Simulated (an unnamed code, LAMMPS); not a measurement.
# Amorphous Cd12Hg24S36 (72 atoms): cost and accuracy of settings, part 3 of 4

One fixed geometry of amorphous Cd12Hg24S36 (72 atoms) is solved on a ladder of settings. A setting counts as converged where the r.m.s. difference of forces stays under 1 % of the r.m.s. force.

unnamed code; Kohn-Sham DFT, PBE, PAW (set soft_2, large core), plane waves.

The cell: 12 Cd, 24 Hg and 36 S. The quench rate of 1000 K/ps is many orders above laboratory rates. The network of bonds at the start is that of the classical potential that made the cell. Sampling is at Γ alone, for a cell whose shortest periodic width is 12 Å. No spin–orbit coupling is included.

So far. Step 7 (Support functions low): Forces differ from the reference by 0.84 meV/Å r.m.s., 0.21 % of their size, well within a tolerance of 1 %; the energy by -1.4 meV/atom. It took 3.5 min and 16 cycles; the reference's time can't be set against it, since the two runs asked for unlike analyses. Step 8 (Functional BLYP): Forces differ from the reference by 82 meV/Å r.m.s., 21 % of their size; the pressure by +3.6 GPa.

## (9) Cutoff 200 eV

A lower cutoff means fewer plane waves; the question is what that does to the forces. It goes from 420 to 200 eV.

This step: Kohn-Sham DFT, PBE, PAW (set soft_2, large core), plane waves (unnamed code).

Input file input.yaml:

```yaml
crystal:
  lattice:
    - [12.3485, 0.0, 0.0]
    - [0.0, 12.3485, 0.0]
    - [0.0, 0.0, 12.3485]
  atoms:
    [... the 72 atom lines of step 3 ...]
kpoints:
  mp_grid: { grid: [1, 1, 1] }
hamiltonian:
  xc: pbe
  pseudopotentials: { kind: paw, core: large }
scf:
  occupations: { method: fermi_dirac, width: 0.025 }
output:
  forces: true
  stress: true
  populations: intrinsic
  dos:
    method: { smearing: { sigma: 0.08 } }
    de: 0.1
    projected: { site_lists: { Cd: [Cd], Hg: [Hg], S: [S] } }
  eigenvalues: true
basis:
  ecutwfc: "200 eV"
```

The run is started by

```sh
$ dft run input.yaml --threads 4 --pin off --max-ram 8192MiB --backend cpu --events-out ev --progress --plain --runs-dir out
```

Numbers of over 12 decimals in the logs are rounded to 6 here.

Output:

```text
Warning: basis.ecutwfc = 200 eV is below the records' recommended 420 eV, and the density's cutoff is lower with it unless basis.ecutrho_ratio is high enough to keep the records' density cutoff: compare with a run at a higher cutoff
[...]
Crystal: 72 atoms, lattice volume = 1882.967 Å³
Basis set: ecut = 200 eV, 12053 PW (Γ), exchange–correlation on 120×120×120 points (8 copies of the dense FFT grid, shifted against one another)
Bands: 447, of which v1, the nominal top of the filled ones, is band 372 counted from 1 (371 counted from 0)
Symmetry: 1 space group operations
[...]
k-points: 1
[...]
SCF iter   1: F=—  HF=-395468.829705 eV  |F-HF|=—  |Δ(HF+E_count)|=         —  Δρ=6.95e-2  dr2=2.14e2  ethr=3.10e-3  ⟨swp⟩=5.0  Hψ=1453  notcnv=0  defer=39
[...]
SCF iter  15: F=-395432.427782 eV  HF=-395432.427782 eV  |F-HF|=3.22e-8  |Δ(HF+E_count)|=   1.82e-8  Δρ=9.98e-7  dr2=4.12e-8  ethr=1.34e-11  ⟨swp⟩=11.0  Hψ=1876  notcnv=0
SCF 1 converged in 15 iterations: F = -395432.427782 eV  dr2 = 4.12e-8
[...]
SCF converged after 15 iterations
Free energy (F): -395432.427782 eV
[...]
Internal energy: -395432.343693 eV  (E = F + TS)
E sigma→0 (E₀):  -395432.385737 eV
Entropy (-TS):   -0.084089 eV (-1.168 meV/atom)
Fermi energy:    6.656170 eV
[...]
--- Forces (eV/Å), atoms counted from 1 ---
  atom   1  Cd    -0.10289369    -0.48616601     0.38957998
  atom   2  Cd     0.18192874     0.19262334     0.39470672
  atom   3  Cd     0.25707899    -0.10465228     0.41919330
  atom   4  Cd     0.29861652    -0.16954646    -0.12311667
  atom   5  Cd    -0.42771403     0.10072682     0.11266290
  atom   6  Cd    -0.57962638     0.24468720     0.08899531
  atom   7  Cd     0.12805651    -0.13698258    -0.08323608
  atom   8  Cd     0.30871452     0.06049376     0.05627807
  atom   9  Cd     0.15236791     0.35111719     0.21570100
  atom  10  Cd     0.26726975     0.11661254     0.32924840
  atom  11  Cd     0.14897053     0.07054628     0.08219524
  atom  12  Cd    -0.48370701    -0.38226365    -0.13733613
  atom  13  Hg     0.08563932     0.22742744    -0.68564426
  atom  14  Hg     0.03523205    -0.15286194     0.57828236
[...]
atom  71  S     -0.27789783    -0.02567369     0.02569500
  atom  72  S     -0.77636038    -0.26709141    -0.09321099
  max |Σ_I F_I| component: 1.99e-4 eV/Å
--- Stress (GPa, compression-positive) ---
       -1.441566       0.657819       0.023857
        0.657819      -2.756600      -0.018922
        0.023857      -0.018922      -0.991100
  P = ⅓ Tr σ = -1.7298 GPa (-17.298 kbar)
--- Band table (eV) ---
[...]
--- intrinsic populations: 72 sites ---
  site symbol       q [e]
     0     Cd     18.9455
     1     Cd     18.7840
     2     Cd     18.7870
[...]
71      S      6.8752
  spilling = 0.000000 (of n_electrons = 744.000000)
```

It took 19 s on 4 threads of Arm Neoverse V1, shared host; peak memory 1.1 GiB; 71 s of CPU time.

The program notes that the cutoff lies under the one recommended for these potentials.

Forces differ from the reference by 64 meV/Å r.m.s., 16 % of their size, far over a tolerance of 1 %; the energy by +4132 meV/atom and the pressure by -0.026 GPa. The setting is coarser than the default on purpose.

## (10) RPW86 exchange with PBE correlation+rVV10

The model changes to rPW86 exchange with PBE correlation+rVV10: the semilocal functional is swapped along with the treatment of dispersion, so the differences belong to both.

This step: Kohn-Sham DFT, rPW86 exchange with PBE correlation+rVV10, PAW (set soft_2, large core), plane waves (unnamed code).

input.yaml, the sections that differ from step 9:

```yaml
hamiltonian:
  xc: { exchange: rpw86, correlation: pbe }
  pseudopotentials: { kind: paw, core: large }
  dispersion: rvv10
output:
  forces: true
  stress: true
  populations: true
  dos:
    method: { smearing: { sigma: 0.08 } }
    de: 0.1
    projected: { site_lists: { Cd: [Cd], Hg: [Hg], S: [S] } }
  eigenvalues: true
# crystal, kpoints, scf: as in step 9
# basis: removed
```

Output:

```text
[...]
Crystal: 72 atoms, lattice volume = 1882.967 Å³
Basis set: ecut = 420 eV, 36785 PW (Γ), exchange–correlation on 192×192×192 points (8 copies of the dense FFT grid, shifted against one another)
Bands: 447, of which v1, the nominal top of the filled ones, is band 372 counted from 1 (371 counted from 0)
Symmetry: 1 space group operations
[...]
k-points: 1
[...]
rVV10 density: all electrons in the spheres
[...]
SCF iter   1: F=—  HF=-398483.883620 eV  |F-HF|=—  |Δ(HF+E_count)|=         —  Δρ=4.08e-2  dr2=1.97e2  ethr=3.10e-3  ⟨swp⟩=6.0  Hψ=1619  notcnv=0  defer=11
[...]
SCF iter  14: F=—  HF=-398461.771159 eV  |F-HF|=—  |Δ(HF+E_count)|=   6.12e-8  Δρ=1.50e-6  dr2=1.01e-7  ethr=7.17e-11  ⟨swp⟩=2.0  Hψ=665  notcnv=0  defer=58
SCF iter  15: F=-398461.771159 eV  HF=-398461.771159 eV  |F-HF|=2.22e-8  |Δ(HF+E_count)|=   1.13e-8  Δρ=7.51e-7  dr2=2.68e-8  ethr=1.34e-11  ⟨swp⟩=11.0  Hψ=2232  notcnv=0
SCF 1 converged in 15 iterations: F = -398461.771159 eV  dr2 = 2.68e-8
[...]
SCF converged after 15 iterations
Free energy (F): -398461.771159 eV
[...]
Internal energy: -398461.684067 eV  (E = F + TS)
E sigma→0 (E₀):  -398461.727613 eV
Entropy (-TS):   -0.087092 eV (-1.210 meV/atom)
Fermi energy:    6.591639 eV
[...]
Σ components = -398461.771159   (vs F -398461.771159, Δ=0.00e0)
--- Forces (eV/Å), atoms counted from 1 ---
  atom   1  Cd    -0.25775611    -0.48745005     0.49288560
  atom   2  Cd     0.20511770     0.27914641     0.41562439
  atom   3  Cd     0.18443275    -0.09593418     0.46146219
  atom   4  Cd     0.17544847    -0.15674925    -0.16197946
[...]
atom  72  S     -0.75762909    -0.12640038     0.03813224
  max |Σ_I F_I| component: 4.04e-5 eV/Å
--- Stress (GPa, compression-positive) ---
       -0.909098       0.601136      -0.055107
        0.601136      -2.235165      -0.029165
       -0.055107      -0.029165      -0.617017
  P = ⅓ Tr σ = -1.2538 GPa (-12.538 kbar)
--- Band table (eV) ---
[...]
--- Löwdin populations: 72 sites ---
  site symbol       q [e]
     0     Cd     18.9155
     1     Cd     18.7561
     2     Cd     18.7631
[...]
71      S      6.7215
  spilling = 0.009605 (of n_electrons = 744.000000)
```

It took 70 s on 4 threads; peak memory 3.1 GiB; 4.5 min of CPU time.

Keys that differ from the reference: hamiltonian.dispersion = "rvv10", hamiltonian.xc removed, hamiltonian.xc.correlation = "pbe" and hamiltonian.xc.exchange = "rpw86".

Forces differ from the reference by 94 meV/Å r.m.s., 24 % of their size; the pressure by +0.45 GPa. It took 70 s and 15 cycles; the reference's time can't be set against it, since the two runs asked for unlike analyses.

## (11) Small-core PAW

Another set of potentials is tried, to see how much of the result hangs on them. The valence count goes from 744 to 936 electrons, so the frozen core changes too.

This step: Kohn-Sham DFT, PBE, PAW (set soft_2), plane waves (unnamed code).

input.yaml: that of step 10 with these lines changed.

```diff
@@ -10,5 +10,4 @@
 hamiltonian:
-  xc: { exchange: rpw86, correlation: pbe }
-  pseudopotentials: { kind: paw, core: large }
-  dispersion: rvv10
+  xc: pbe
+  pseudopotentials: { kind: paw }
 scf:
```

Output:

```text
[...]
Crystal: 72 atoms, lattice volume = 1882.967 Å³
Basis set: ecut = 420 eV, 36785 PW (Γ), exchange–correlation on 180×180×180 points (8 copies of the dense FFT grid, shifted against one another)
Bands: 562, of which v1, the nominal top of the filled ones, is band 468 counted from 1 (467 counted from 0)
Symmetry: 1 space group operations
[...]
k-points: 1
[...]
SCF iter   1: F=—  HF=-463040.919282 eV  |F-HF|=—  |Δ(HF+E_count)|=         —  Δρ=4.50e-3  dr2=9.34e-1  ethr=1.77e-3  ⟨swp⟩=6.0  Hψ=1991  notcnv=0  defer=14
[...]
SCF iter  10: F=—  HF=-463040.815457 eV  |F-HF|=—  |Δ(HF+E_count)|=   4.49e-8  Δρ=1.69e-6  dr2=1.31e-7  ethr=5.19e-11  ⟨swp⟩=2.0  Hψ=681  notcnv=0  defer=77
SCF iter  11: F=-463040.815456 eV  HF=-463040.815457 eV  |F-HF|=3.08e-8  |Δ(HF+E_count)|=   1.47e-8  Δρ=9.08e-7  dr2=3.71e-8  ethr=1.07e-11  ⟨swp⟩=10.0  Hψ=2348  notcnv=0
SCF 1 converged in 11 iterations: F = -463040.815456 eV  dr2 = 3.71e-8
[...]
SCF converged after 11 iterations
Free energy (F): -463040.815456 eV
[...]
Internal energy: -463040.732517 eV  (E = F + TS)
E sigma→0 (E₀):  -463040.773987 eV
Entropy (-TS):   -0.082939 eV (-1.152 meV/atom)
Fermi energy:    7.609356 eV
[...]
Σ components = -463040.815456   (vs F -463040.815456, Δ=0.00e0)
--- Forces (eV/Å), atoms counted from 1 ---
  atom   1  Cd    -0.28168815    -0.56445941     0.48145774
  atom   2  Cd     0.22455574     0.25141808     0.38876557
  atom   3  Cd     0.21349865    -0.12340641     0.40206136
  atom   4  Cd     0.30507899    -0.17108812    -0.14866443
[...]
atom  72  S     -0.76428622    -0.31143516    -0.11933589
  max |Σ_I F_I| component: 3.52e-5 eV/Å
--- Stress (GPa, compression-positive) ---
       -1.312295       0.636923      -0.056334
        0.636923      -2.791746       0.001124
       -0.056334       0.001124      -0.975780
  P = ⅓ Tr σ = -1.6933 GPa (-16.933 kbar)
--- Band table (eV) ---
[...]
--- Löwdin populations: 72 sites ---
  site symbol       q [e]
     0     Cd     18.9032
     1     Cd     18.7474
     2     Cd     18.7527
[...]
71      S      6.7117
  spilling = 0.008013 (of n_electrons = 936.000000)
```

Run time: 51 s. Hardware: 4 threads; peak memory 3 GiB.

Forces differ from the reference by 0.67 meV/Å r.m.s., 0.17 % of their size.

## (12) Other settings

Changed here: basis.ecutwfc = "58.8 Ry", basis.precision = "f64" and scf.eigensolver.kind = "davidson".

This step: Kohn-Sham DFT, PBE, PAW (set soft_2, large core), plane waves (unnamed code).

input.yaml, the sections that differ from step 11:

```yaml
hamiltonian:
  xc: pbe
  pseudopotentials: { kind: paw, core: large }
scf:
  occupations: { method: fermi_dirac, width: 0.025 }
  eigensolver: { kind: davidson }
output:
  forces: true
  stress: true
  populations: intrinsic
  dos:
    method: { smearing: { sigma: 0.15 } }
    de: 0.1
    projected: { site_lists: { Cd: [Cd], Hg: [Hg], S: [S] } }
  eigenvalues: true
basis:
  precision: f64
  ecutwfc: "58.8 Ry"
# crystal, kpoints: as in step 11
```

Output:

```text
[...]
Crystal: 72 atoms, lattice volume = 1882.967 Å³
Basis set: ecut = 800.014756 eV, 97137 PW (Γ), exchange–correlation on 240×240×240 points (8 copies of the dense FFT grid, shifted against one another)
Bands: 447, of which v1, the nominal top of the filled ones, is band 372 counted from 1 (371 counted from 0)
Symmetry: 1 space group operations
[...]
k-points: 1
[...]
SCF iter   1: F=—  HF=-395747.476845 eV  |F-HF|=—  |Δ(HF+E_count)|=         —  Δρ=4.17e-2  dr2=1.89e2  ethr=1.00e-1  ⟨swp⟩=9.0  Hψ=1334  notcnv=0
[...]
SCF iter  13: F=—  HF=-395730.044596 eV  |F-HF|=—  |Δ(HF+E_count)|=   1.47e-7  Δρ=2.66e-6  dr2=2.52e-7  ethr=2.78e-10  ⟨swp⟩=6.0  Hψ=917  notcnv=0  defer=2
SCF iter  14: F=-395730.044596 eV  HF=-395730.044596 eV  |F-HF|=3.58e-8  |Δ(HF+E_count)|=   1.15e-8  Δρ=1.26e-6  dr2=5.03e-8  ethr=3.38e-11  ⟨swp⟩=5.0  Hψ=977  notcnv=0  defer=2
SCF 1 converged in 14 iterations: F = -395730.044596 eV  dr2 = 5.03e-8
  Residual-converged pass: ⟨swp⟩=3.0  Hψ=884  notcnv=0  max |occ|·‖R‖ = 6.0e-6 eV (tolerance 6.7e-6 eV)  dr2=5.02e-8  dr2_onsite=1.64e-9  max |Δocc| = 2.7e-10
[...]
SCF converged after 14 iterations
Free energy (F): -395730.044596 eV
[...]
Internal energy: -395729.961636 eV  (E = F + TS)
E sigma→0 (E₀):  -395730.003116 eV
Entropy (-TS):   -0.082961 eV (-1.152 meV/atom)
Fermi energy:    6.637971 eV
[...]
Σ components = -395730.044596   (vs F -395730.044596, Δ=0.00e0)
--- Forces (eV/Å), atoms counted from 1 ---
  atom   1  Cd    -0.28234711    -0.56473524     0.48123237
  atom   2  Cd     0.22455648     0.25121479     0.38881999
  atom   3  Cd     0.21358663    -0.12329920     0.40188192
  atom   4  Cd     0.30573629    -0.17117002    -0.14826631
[...]
atom  72  S     -0.76394860    -0.31377777    -0.12022321
  max |Σ_I F_I| component: 3.85e-5 eV/Å
--- Stress (GPa, compression-positive) ---
       -1.324747       0.637251      -0.056492
        0.637251      -2.805139       0.001250
       -0.056492       0.001250      -0.988523
  P = ⅓ Tr σ = -1.7061 GPa (-17.061 kbar)
--- Band table (eV) ---
[...]
--- intrinsic populations: 72 sites ---
  site symbol       q [e]
     0     Cd     18.9317
     1     Cd     18.7716
     2     Cd     18.7729
[...]
71      S      6.8893
  spilling = -0.000000 (of n_electrons = 744.000000)
```

It took 4.1 min on 4 threads; peak memory 6.1 GiB.

Forces differ from the reference by 0.28 meV/Å r.m.s., 0.070 % of their size, well within a tolerance of 1 %; the energy by -1.2 meV/atom. It took 4.1 min and 14 cycles; the reference's time can't be set against it, since the two runs asked for unlike analyses.

Runs without a result: spin polarised (cut at the time limit).

## (13) All settings compared

Differences are against the plane-wave reference (Kohn-Sham DFT, PBE, PAW (set soft_2, large core), plane waves), whose r.m.s. force component is 0.398 eV/Å. Energies are set beside the reference only for runs with its functional, potentials and electron count. The program adds a Pulay correction for the finite basis to its stress, so pressure follows the cutoff otherwise than in a code without one. Times are for 4 threads of Arm Neoverse V1, shared host. The reference's time includes ELF and grids, which some other runs skip.

| run | Δ force, r.m.s. (meV/Å) | share of r.m.s. force (%) | Δ energy (meV/atom) | Δ pressure (GPa) | cycles | time | host memory (GiB) |
| --- | --- | --- | --- | --- | --- | --- | --- |
| reference | - | - | - | - | 14 | 48 s | 2.7 |
| cutoff 500 eV | 0.174 | 0.0438 | -0.924 | -0.0015 | 14 | 57 s | 3.3 |
| functional r2SCAN (small core, 500 eV) | 89.1 | 22.4 | - | -1.53 | 12 | 2 min | 5.9 |
| support functions low | 0.845 | 0.212 | -1.36 | 0.0098 | 16 | 3.5 min | 3.4 |
| functional BLYP | 82.0 | 20.6 | - | 3.58 | 14 | 46 s | 2.7 |
| cutoff 200 eV | 64.0 | 16.1 | 4132 | -0.0264 | 15 | 19 s | 1.1 |
| rPW86 exchange with PBE correlation+rVV10 | 93.9 | 23.6 | - | 0.450 | 15 | 70 s | 3.1 |
| small-core PAW | 0.666 | 0.167 | - | 0.0101 | 11 | 51 s | 3.0 |
| basis.ecutwfc = "58.8 Ry", basis.precision = "f64" and scf.eigensolver.kind = "davidson" | 0.278 | 0.0698 | -1.18 | -0.0028 | 14 | 4.1 min | 6.1 |

[end of part 3 of 4]

[Logs are printed without paths, hosts, clocks, repeated set-up lines and the standing remarks that a program may print on its own settings, such as how far it seeks lower states.]

[Hosts, paths, dates, database ids (printed as entryN), source tags and the programs' standing remarks are cut or masked in the printed files.]
